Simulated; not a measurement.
# 3-layer 1T-ZnBr2 (AA) in a perpendicular field

Wanted: the out-of-plane response of the 3-layer 1T-ZnBr2 (AA). A positive field points along +c.

Program: an electronic-structure code. Level of theory: plane-wave DFT, PBE-D3(BJ), built-in PAW (set soft_1); PAW set soft_1. Results are calculated unless marked as measured.

**1. Starting point**

The cell holds 9 atoms: 6 Br and 3 Zn. Cell: a = 3.315 Å, b = 3.315 Å, c = 60.780 Å, α = 90.0°, β = 90.0°, γ = 120.0°. Regions: layer 1: 1T-ZnBr2, 3 atoms (2 Br and 1 Zn); layer 2: 1T-ZnBr2, 3 atoms (2 Br and 1 Zn); layer 3: 1T-ZnBr2, 3 atoms (2 Br and 1 Zn). Vacuum lies along c.

**2. Relaxation**

The starting cell is a guess, so the in-plane lattice and the atoms are relaxed first, with the slab cut off from its images along the normal.

Contents of input.yaml:

```yaml
crystal:
  lattice:
    - [3.314594, 0.0, 0.0]
    - [-1.657297, 2.8705226072, 0.0]
    - [0.0, 0.0, 60.7798983108]
  atoms:
    - { symbol: Br, position: [0.6666666667, 0.3333333333, 0.3775919447] }
    - { symbol: Zn, position: [0.0, 0.0, 0.4008449679] }
    - { symbol: Br, position: [0.3333333333, 0.6666666667, 0.424097991] }
    - { symbol: Br, position: [0.6666666667, 0.3333333333, 0.4767469768] }
    - { symbol: Zn, position: [0.0, 0.0, 0.5] }
    - { symbol: Br, position: [0.3333333333, 0.6666666667, 0.5232530232] }
    - { symbol: Br, position: [0.6666666667, 0.3333333333, 0.575902009] }
    - { symbol: Zn, position: [0.0, 0.0, 0.5991550321] }
    - { symbol: Br, position: [0.3333333333, 0.6666666667, 0.6224080553] }
  periodic: [true, true, false]
kpoints:
  mp_grid: { grid: [12, 12, 1] }
hamiltonian:
  xc: pbe
  dispersion: d3bj
  pseudopotentials: { kind: paw, paw: { folder: soft_1 } }
scf:
  occupations: { method: fermi_dirac, width: 0.05 }
  convergence: { dr2_threshold: 1.0e-09 }
relax:
  f_tol: 0.004
  max_steps: 90
  cell: {}
output:
  write_potential: true
  write_density: true
  volumetric_format: npy
```

Launch:

```console
$ dft run input.yaml --threads 4 --pin off --max-ram 8192MiB --backend cpu --events-out ev --progress --plain --runs-dir out
```

Numbers of over 12 decimals in the logs are rounded to 6 here.

The log of the run:

```text
Warning: relax.cell: scf.convergence.dr2_threshold = 1e-9 eV is looser than the 1.45393605907e-10 eV advised for a relaxation that steers and ends on the stress (1e-10 eV for each atom of the cell: 9, times the square of relax.cell.stress_2d_tol = 0.05 N/m over 24.9 Å (the atoms' height at the walk's start and 5 Å past either face), 2.010e-2 GPa, over a crystal's default 0.05). What an SCF threshold leaves in a stress goes as its square root, and in the free energy as the threshold itself, and one threshold admits the most on a small cell: [figures from the program's tests cut] Set scf.convergence.dr2_threshold to 1.45393605907e-10 eV or tighter. [rest of the remark cut]
Engine: dft, x86_64-unknown-linux-gnu
Pseudopotentials: kind: paw
Pseudopotential: Br, paw, valence charge 7, recommended cutoff 420 eV (normal), soft_1/Br.paw
Pseudopotential: Zn, paw, valence charge 12, recommended cutoff 420 eV (normal), soft_1/Zn.paw
Functional definition: PBE
  parameter kappa = 0.804
  parameter beta = 0.066725
  exchange = pbe_x(kappa = kappa, mu = beta*pi^2/3)
  correlation = pbe_c(beta = beta)
Crystal: 9 atoms, lattice volume = 578.297 Å³
Basis set: ecut = 420 eV, 11495 PW (Γ), exchange–correlation on 48×48×864 points (8 copies of the dense FFT grid, shifted against one another)
Bands: 48, of which v1, the nominal top of the filled ones, is band 39 counted from 1 (38 counted from 0)
Symmetry: 12 space group operations
Space group: P-3m1 (ITA 164), of the structure as read, at distance tolerance 8.3e-5 Å
k-points: 19 of 144
Non-local potential: Br, projectors of the file, l = 0: 2, l = 1: 2, l = 2: 2
Non-local potential: Zn, projectors of the file, l = 0: 2, l = 1: 2, l = 2: 3, l = 3: 1
PAW form: soft (Blöchl's): semilocal exchange-correlation on the pseudo side does not see the compensation charge
PAW one-centre angular grid: Br, 110 points (default); XC on 64 Gauss nodes
PAW one-centre angular grid: Zn, 590 points (default); XC on 64 Gauss nodes
Initial density: superposition of atomic densities (neutral atoms: chi_scale 0, normalization atom)
Initial wavefunctions: pseudopotential atomic-orbital guess
Functional: x = pbe(κ = 0.804, μ = 0.219515), c = pbe(β = 0.066725)
SCF iter   1: F=—  HF=-26662.595693 eV  |F-HF|=—  |Δ(HF+E_count)|=         —  Δρ=1.75e-2  dr2=2.65e0  ethr=3.10e-3  ⟨swp⟩=20.5  Hψ=8168  notcnv=0  defer=3
preconditioner: auto → Resta (q_TF=auto, 1.954 Å⁻¹)  ε∞=2.3  [insulator: Δε(μ)=3.583 eV  Ē_g=12.058 eV  σ=0.050 eV  W_gap=1.00  n_scr=36 (ndim 8)  ℏωp=13.6 eV  f_vac=0.693  D(μ)=0.00/eV (n_scr^D=0)  ε∞_Penn≈2.3  vacuum switching on, ρ_ref=1.1e-2 e/Å³]
SCF iter   2: F=—  HF=-26661.855088 eV  |F-HF|=—  |Δ(HF+E_count)|=   7.41e-1  Δρ=1.17e-2  dr2=3.50e-1  ethr=3.10e-3  ⟨swp⟩=3.2  Hψ=1861  notcnv=0  defer=54
SCF iter   3: F=—  HF=-26661.781684 eV  |F-HF|=—  |Δ(HF+E_count)|=   7.34e-2  Δρ=3.87e-3  dr2=8.07e-2  ethr=4.49e-4  ⟨swp⟩=3.2  Hψ=2559  notcnv=0  defer=60
SCF iter   4: F=—  HF=-26661.768934 eV  |F-HF|=—  |Δ(HF+E_count)|=   1.28e-2  Δρ=2.26e-3  dr2=1.14e-2  ethr=1.03e-4  ⟨swp⟩=3.0  Hψ=2057  notcnv=0  defer=60
SCF iter   5: F=—  HF=-26661.771090 eV  |F-HF|=—  |Δ(HF+E_count)|=   2.16e-3  Δρ=4.13e-4  dr2=9.97e-4  ethr=1.46e-5  ⟨swp⟩=3.2  Hψ=2195  notcnv=0  defer=60
SCF iter   6: F=—  HF=-26661.771045 eV  |F-HF|=—  |Δ(HF+E_count)|=   4.46e-5  Δρ=7.21e-5  dr2=4.53e-5  ethr=1.28e-6  ⟨swp⟩=3.2  Hψ=1763  notcnv=0  defer=60
SCF iter   7: F=—  HF=-26661.771024 eV  |F-HF|=—  |Δ(HF+E_count)|=   2.15e-5  Δρ=2.71e-5  dr2=2.16e-5  ethr=5.80e-8  ⟨swp⟩=3.2  Hψ=2177  notcnv=0  defer=60
SCF iter   8: F=—  HF=-26661.771021 eV  |F-HF|=—  |Δ(HF+E_count)|=   2.45e-6  Δρ=1.29e-5  dr2=6.85e-7  ethr=2.77e-8  ⟨swp⟩=2.4  Hψ=1244  notcnv=0  defer=60
SCF iter   9: F=—  HF=-26661.771045 eV  |F-HF|=—  |Δ(HF+E_count)|=   2.43e-5  Δρ=5.39e-6  dr2=1.70e-7  ethr=8.78e-10  ⟨swp⟩=3.0  Hψ=1978  notcnv=0  defer=60
SCF iter  10: F=—  HF=-26661.771045 eV  |F-HF|=—  |Δ(HF+E_count)|=   3.07e-8  Δρ=2.24e-6  dr2=2.10e-8  ethr=2.18e-10  ⟨swp⟩=2.8  Hψ=1939  notcnv=0  defer=60
SCF iter  11: F=—  HF=-26661.771045 eV  |F-HF|=—  |Δ(HF+E_count)|=   1.03e-9  Δρ=8.25e-7  dr2=2.71e-9  ethr=2.70e-11  ⟨swp⟩=2.7  Hψ=1795  notcnv=0  defer=60
SCF iter  12: F=-26661.771045 eV  HF=-26661.771045 eV  |F-HF|=1.93e-10  |Δ(HF+E_count)|=  4.91e-10  Δρ=2.02e-7  dr2=1.36e-10  ethr=1.28e-12  ⟨swp⟩=11.5  Hψ=8146  notcnv=0
SCF 1 converged in 12 iterations: F = -26661.771045 eV  dr2 = 1.36e-10
  greatest PAW one-centre occupation: 0.990 electrons in one spin orbital (limit 2), on the Zn atom at site 7 (counted from 0), in its partial waves of l = 2
relax step   1: F+E_penalty+E_count = -26661.77104540 eV  Δ(F+E_penalty+E_count) = +0.000e0 eV  max|allowed force component| = 2.747e0 eV/Å  Δτ_max = 0.0000 Å  P = +54.642 N/m  Ω = 578.297 Å³  fix = [c, alpha, beta]  reactions: c +0.000 N/m  (12 SCF iters, accepted)
Crystal: 9 atoms, lattice volume = 635.943 Å³
Basis set: ecut = 420 eV, 12377 PW (Γ), exchange–correlation on 48×48×864 points (8 copies of the dense FFT grid, shifted against one another)
Initial density: handed on by an earlier stage of this run
Initial wavefunctions: those handed on with the density
iter 1 solved again at ethr=1.13e-4 eV; its pass at ethr=3.10e-3 eV (dr2=8.78e-2 eV) is discarded
SCF iter   1: F=—  HF=-26664.821468 eV  |F-HF|=—  |Δ(HF+E_count)|=         —  Δρ=2.59e-3  dr2=8.55e-2  ethr=1.13e-4  ⟨swp⟩=4.1  Hψ=7557  notcnv=0  defer=1
preconditioner: auto → Resta (q_TF=auto, 1.923 Å⁻¹)  ε∞=2.3  [insulator: Δε(μ)=3.189 eV  Ē_g=11.619 eV  σ=0.050 eV  W_gap=1.00  n_scr=36 (ndim 8)  ℏωp=13.0 eV  f_vac=0.691  D(μ)=0.00/eV (n_scr^D=0)  ε∞_Penn≈2.3  vacuum switching on, ρ_ref=9.8e-3 e/Å³]
SCF iter   2: F=—  HF=-26664.804616 eV  |F-HF|=—  |Δ(HF+E_count)|=   1.69e-2  Δρ=1.21e-3  dr2=8.70e-3  ethr=1.10e-4  ⟨swp⟩=3.1  Hψ=1398  notcnv=0  defer=2
SCF iter   3: F=—  HF=-26664.806273 eV  |F-HF|=—  |Δ(HF+E_count)|=   1.66e-3  Δρ=5.77e-4  dr2=1.78e-3  ethr=1.12e-5  ⟨swp⟩=2.5  Hψ=1926  notcnv=0  defer=2
SCF iter   4: F=—  HF=-26664.806702 eV  |F-HF|=—  |Δ(HF+E_count)|=   4.30e-4  Δρ=3.52e-4  dr2=5.51e-4  ethr=2.28e-6  ⟨swp⟩=2.6  Hψ=1813  notcnv=0  defer=3
SCF iter   5: F=—  HF=-26664.806579 eV  |F-HF|=—  |Δ(HF+E_count)|=   1.24e-4  Δρ=6.19e-5  dr2=2.17e-5  ethr=7.06e-7  ⟨swp⟩=2.7  Hψ=1861  notcnv=0  defer=3
SCF iter   6: F=—  HF=-26664.806617 eV  |F-HF|=—  |Δ(HF+E_count)|=   3.86e-5  Δρ=2.25e-5  dr2=2.94e-6  ethr=2.78e-8  ⟨swp⟩=2.8  Hψ=2019  notcnv=0  defer=3
[...]
relax step  10: F+E_penalty+E_count = -26665.78828809 eV  Δ(F+E_penalty+E_count) = -7.423e-4 eV  max|allowed force component| = 4.438e-3 eV/Å  Δτ_max = 0.0153 Å  P = +0.075 N/m  Ω = 737.309 Å³  energy of the carried Pulay correction = -3.751e-4 eV  fix = [c, alpha, beta]  reactions: c +0.000 N/m  (8 SCF iters, accepted)
relax step  11: F+E_penalty+E_count = -26665.78825753 eV  Δ(F+E_penalty+E_count) = +3.056e-5 eV  max|allowed force component| = 9.477e-4 eV/Å  Δτ_max = 0.0017 Å  P = -0.002 N/m  Ω = 737.894 Å³  energy of the carried Pulay correction = -4.312e-4 eV  fix = [c, alpha, beta]  reactions: c -0.000 N/m  (6 SCF iters, accepted)
Basis set: ecut = 420 eV, 14495 PW (Γ), exchange–correlation on 54×54×864 points (8 copies of the dense FFT grid, shifted against one another)
iter 1 solved again at ethr=1.68e-6 eV; its pass at ethr=3.10e-3 eV (dr2=1.31e-3 eV) is discarded
SCF iter   1: F=—  HF=-26665.785455 eV  |F-HF|=—  |Δ(HF+E_count)|=         —  Δρ=6.81e-5  dr2=8.34e-7  ethr=1.68e-6  ⟨swp⟩=4.9  Hψ=10529  notcnv=0
eigensolver tolerance schedule: the retry pair's looser diagonalisation over-reported the residual by 1572.25 of it (diagonalisation noise at 5.83 of the residual, at the tolerance the schedule requests for it); recorded, not acted on — ethr = c·dr2/N_el stays at c = 1.0e-1
preconditioner: auto → Resta (q_TF=auto, 1.876 Å⁻¹)  ε∞=2.2  [insulator: Δε(μ)=3.314 eV  Ē_g=11.136 eV  σ=0.050 eV  W_gap=1.00  n_scr=36 (ndim 8)  ℏωp=12.1 eV  f_vac=0.686  D(μ)=0.00/eV (n_scr^D=0)  ε∞_Penn≈2.2  vacuum switching on, ρ_ref=9.0e-3 e/Å³]
SCF iter   2: F=—  HF=-26665.787550 eV  |F-HF|=—  |Δ(HF+E_count)|=   2.10e-3  Δρ=3.63e-5  dr2=7.95e-7  ethr=1.07e-9  ⟨swp⟩=4.3  Hψ=3256  notcnv=0
SCF iter   3: F=—  HF=-26665.788428 eV  |F-HF|=—  |Δ(HF+E_count)|=   8.79e-4  Δρ=1.22e-5  dr2=6.52e-8  ethr=1.02e-9  ⟨swp⟩=2.3  Hψ=1633  notcnv=0  defer=2
SCF iter   4: F=—  HF=-26665.788686 eV  |F-HF|=—  |Δ(HF+E_count)|=   2.58e-4  Δρ=8.71e-7  dr2=4.83e-9  ethr=8.36e-11  ⟨swp⟩=3.0  Hψ=2111  notcnv=0  defer=3
iter 5 met the thresholds in force, and the SCF goes on: an eigenvalue changes by 33.46 meV, over its tolerance of 1.15 meV (output.eigenvalues, Limitations)
SCF iter   5: F=-26665.788687 eV  HF=-26665.788685 eV  |F-HF|=1.92e-6  |Δ(HF+E_count)|=   1.62e-6  Δρ=4.16e-7  dr2=4.85e-10  ethr=1.28e-12  ⟨swp⟩=21.6  Hψ=8941  notcnv=0
iter 6 met the thresholds in force, and the SCF goes on: an eigenvalue changes by 7.79 meV, over its tolerance of 1.08 meV (output.eigenvalues, Limitations)
SCF iter   6: F=-26665.788687 eV  HF=-26665.788686 eV  |F-HF|=1.75e-7  |Δ(HF+E_count)|=   1.75e-6  Δρ=1.07e-7  dr2=2.42e-10  ethr=1.00e-12  ⟨swp⟩=10.0  Hψ=7003  notcnv=0
Mixer restart at iter 6: flushing history
SCF iter   7: F=-26665.788687 eV  HF=-26665.788687 eV  |F-HF|=3.94e-9  |Δ(HF+E_count)|=   1.77e-7  Δρ=2.44e-7  dr2=3.29e-9  ethr=1.00e-12  ⟨swp⟩=2.1  Hψ=1533  notcnv=0  κ⁻¹=1.0e0(r=1)
SCF iter   8: F=-26665.788687 eV  HF=-26665.788687 eV  |F-HF|=6.44e-10  |Δ(HF+E_count)|=  8.29e-10  Δρ=4.55e-8  dr2=6.82e-11  ethr=1.00e-12  ⟨swp⟩=9.1  Hψ=7104  notcnv=0
SCF 12 converged in 8 iterations: F = -26665.788687 eV  dr2 = 6.82e-11
relax step  12: F+E_penalty+E_count = -26665.78868663 eV  Δ(F+E_penalty+E_count) = -4.291e-4 eV  max|allowed force component| = 9.722e-4 eV/Å  Δτ_max = 0.0000 Å  P = -0.003 N/m  Ω = 737.894 Å³  fix = [c, alpha, beta]  reactions: c -0.000 N/m  stress off target by 2.52e-3 N/m on what of the cell is left free  SCF on the basis re-selected at this cell (its energy is not comparable with the rows above)  (8 SCF iters)
basis re-selected at this cell: Δ(F+E_penalty+E_count) = -4.291e-4 eV, ΔP = -0.001 N/m vs the last step (what re-selecting the basis moved, of the pressure what is left beyond the Pulay correction that the steps carried, after the strain that the cell walked since its last selection, with what the two solves' SCF thresholds leave and, on support functions, any second-order correction that the steps lacked; it is no measure of the basis error at this ecutwfc). The dense FFT grid was sized anew with the basis: this SCF ran on 27×27×432 points, the steps before it on 25×25×432, so part of this shift can come from that change (see relax.cell in the input reference). [rest of the remark cut]
SCF converged after 8 iterations
an eigenvalue changed by more than its tolerance at an iteration that met the thresholds in force, so the SCF went on 2 times, its first undamped step at iteration 6: the last check found none over its tolerance
Free energy (F): -26665.788687 eV
Harris-Foulkes:  -26665.788687 eV  (|F-HF|=6.44e-10)
Internal energy: -26665.788687 eV  (E = F + TS)
E sigma→0 (E₀):  -26665.788687 eV
Fermi energy:    -5.243895 eV
--- Per-component energies (eV) ---
  E_band       = -931.595339
  E_kinetic    = 1226.189768
  E_local      = -424376.056383  (includes V_loc(G=0)·N_el)
  E_nonlocal   = 2782.106280
  E_hartree    = 210769.565730
  E_xc         = -1412.493941
  E_vxc        = -800.949613  (∫ρ·V_xc dr)
  E_paw        = -19582.461899  (= ΣΔE_a)
  E_vpaw       = -1302.012533  (= ΣTr[D̂ρ^β])
  E_aug_tail   = -0.000778  (compensation charges beyond the density's cutoff)
  E_ewald      = 203929.613403
  E_disp       = -2.250864  (pairwise vdW)
  E_smearing   = -0.000000  (= −TS)
  E_closure    = 0.000000  (closes the sum)
  Σ components = -26665.788687   (vs F -26665.788687, Δ=0.00e0)
--- Forces (eV/Å), atoms counted from 1 ---
  atom   1  Br     0.00000000     0.00000000     0.00097216
  atom   2  Zn    -0.00000000     0.00000000    -0.00029306
  atom   3  Br     0.00000000    -0.00000000    -0.00071288
  atom   4  Br     0.00000000     0.00000000    -0.00055118
  atom   5  Zn    -0.00000000     0.00000000     0.00000000
  atom   6  Br    -0.00000000    -0.00000000     0.00055118
  atom   7  Br     0.00000000     0.00000000     0.00071288
  atom   8  Zn     0.00000000     0.00000000     0.00029306
  atom   9  Br    -0.00000000    -0.00000000    -0.00097216
  max |Σ_I F_I| component: 1.11e-16 eV/Å
--- 2D stress c σ (N/m, compression-positive) ---
       -0.002523      -0.000000      -0.000000
        0.000000      -0.002523      -0.000000
       -0.000000      -0.000000      -0.000000
  P = ½ c Tr σ = -0.0025 N/m
--- Band table (eV; the first three rows and the last of 19) ---
  k-point 0: bands = [... 35 lower, -7.0139, -7.0139, -6.9925, -6.9925, -3.6539, -3.2743, -2.8203, -1.4340 (-1.4340°), ... 5 higher]
  k-point 1: bands = [... 35 lower, -7.1926, -7.0462, -6.9954, -6.9681, -3.3279, -3.0258, -2.6617, -1.0995 (-1.0995°), ... 5 higher]
  k-point 2: bands = [... 35 lower, -7.2582, -7.0713, -7.0086, -6.9689, -2.7682, -2.6388, -2.4797, -0.6920 (-0.6920°), ... 5 higher]
  k-point 18: bands = [... 35 lower, -7.6175, -7.6175, -7.3927, -7.3927, -2.9557, -2.7211, -2.4853, 0.2605, ... 5 higher]
  ° read free of the cell's end (the report's vacuum.weakly_bound_levels)
--- Relaxed structure (10 steps of the walk, 10 accepted, 2 SCFs on fresh bases) ---
  F+E_penalty+E_count = -26665.78868663 eV   max|allowed force component| = 9.722e-4 eV/Å   (the final SCF, on the basis selected at the relaxed cell)
  cell:  # Å, volume = 737.8937 Å³
    - [3.744136, 0, 0]
    - [-1.872068, 3.242517, 0]
    - [0, 0, 60.7798983108]
  atoms:
    - { symbol: Br, position: [0.666667, 0.333333, 0.372996] }
    - { symbol: Zn, position: [0, 0, 0.397547] }
    - { symbol: Br, position: [0.333333, 0.666667, 0.422013] }
    - { symbol: Br, position: [0.666667, 0.333333, 0.475544] }
    - { symbol: Zn, position: [0, 0, 0.5] }
    - { symbol: Br, position: [0.333333, 0.666667, 0.524456] }
    - { symbol: Br, position: [0.666667, 0.333333, 0.577987] }
    - { symbol: Zn, position: [0, 0, 0.602453] }
    - { symbol: Br, position: [0.333333, 0.666667, 0.627004] }
```

Elapsed: 90 s, on 4 threads of Intel Xeon Platinum 8488C (Sapphire Rapids), shared host; peak memory 1.7 GiB.

Step by step:

```
step  energy less that of the first step (eV)  largest force component (eV/Å)  volume (Å³)
   1                                   0.0000                          2.7475       578.30
   2                                  -3.0356                          0.7024       635.94
   3                                  -3.8047                          0.4762       696.42
   4                                  -3.9760                          0.0811       727.25
   5                                  -3.9862                          0.0081       734.90
   6                                  -3.9870                          0.0061       733.67
   7                                  -3.9870                          0.0037       733.51
   8                                  -3.9870                          0.0001       733.42
  9*                                  -4.0165                          0.0020       733.42
  10                                  -4.0172                          0.0044       737.31
  11                                  -4.0172                          0.0009       737.89
 12*                                  -4.0176                          0.0010       737.89
```

Relaxation steps marked * repeat the geometry before them on a plane-wave basis chosen anew for their cell, so energy and pressure can jump there.

The run keeps the 12 symmetry operations that it works with, so distortions that break them were not tested.

```
cell as run  before  after   change
      a (Å)   3.315  3.744  +13.0 %
      b (Å)   3.315  3.744  +13.0 %
```

The atoms that moved most (Å, along periodic axes as changes of fractional coordinates times the final cell, across vacuum about the mean position):

```
atom     dx     dy      dz  length
 Br9  0.000  0.000   0.279   0.279
 Br1  0.000  0.000  -0.279   0.279
 Zn8  0.000  0.000   0.200   0.200
 Zn2  0.000  0.000  -0.200   0.200
 Br7  0.000  0.000   0.127   0.127
 Br3  0.000  0.000  -0.127   0.127
 Br6  0.000  0.000   0.073   0.073
 Br4  0.000  0.000  -0.073   0.073
```

Numbers from this step:

```yaml
gap_on_the_k_mesh: 3.314 eV
```

The lattice constant a goes from 3.315 to 3.744 Å.

(Part 1 of 3 ends here.)

[Logs are printed without paths, hosts, clocks, repeated set-up lines and the standing remarks that a program may print on its own settings, such as how far it seeks lower states.]

[Hosts, paths, dates, database ids (printed as entryN), source tags and the programs' standing remarks are cut or masked in the printed files.]

[Maps of the electrostatic potential energy from the program leave out the sawtooth potential of an applied field or a dipole correction, so their vacuum need not be flat; planar profiles and work functions include it.]
